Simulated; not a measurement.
# Calculated records

**Relaxing random alloy of the zinc-blende GaP-GaAs line, x = 0.75 (64 atoms)**

The cell holds 64 atoms: 32 Ga, 8 P and 24 As. Cell: a = 11.375 Å, b = 11.376 Å, c = 11.374 Å, α = 90.0°, β = 90.0°, γ = 90.0°. It derives from GaP (zinc-blende GaP-GaAs) and GaAs, repeated 2×2×2. zinc-blende GaP-GaAs: 64 atoms, 24 of 32 P sites given to As at random, cell and internal coordinates interpolated linearly between the end members (Vegard's rule), displaced by a Gaussian of 0.02 Å. Lattice constants are starting values near those of PBE; then relaxed.

- method: Kohn-Sham DFT, PBE, PAW (set soft_2), plane waves (and 3 further levels or steps)
- program: unnamed code
- settings of one run: cutoff 420 eV, 1×1×1 k-mesh, Fermi-Dirac occupations, smearing width 0.025 eV, threads 4, repeats 1×1×1, PAW set soft 2
- cost: 7 runs, 22 min in all on 4 threads of Arm Neoverse V2, shared host (the runs of this entry)
- notes: One k-point samples the zone, so gaps and level spacings can miss the band edges. The highest filled and lowest empty levels differ by 0.458 eV (at Γ alone); a semilocal functional tends to put such gaps too low. The host structure and its lattice constant were typed by rule, without a check against the phase diagram. Only the Γ point is sampled in the main run, in a cell whose shortest periodic width is 11 Å.
- energy change in the relaxation: -13.65 meV/atom
- r.m.s. displacement: 0.058 Å
- largest displacement: 0.112 Å
- free energy per atom: -3807.2959 eV/atom
- density: 4.825 g/cm³
- pressure: -0.003108 GPa
- r.m.s. force component: 0.00416 eV/Å
- spacing of highest filled and lowest empty level: 0.4583 eV
- wall time of the 7 DFT runs: 22 min

Relaxation lowers the energy by 13.6 meV/atom and moves atoms by 0.058 Å r.m.s.; the r.m.s. force component goes from 0.31 to 0.0042 eV/Å. Displacements are taken in the final cell, so they leave out its strain. By the final cutoffs no bond was broken or made. The cell shrank by 0.1 % in volume.

[Hosts, paths, dates, database ids (printed as entryN), source tags and the programs' standing remarks are cut or masked in the printed files.]
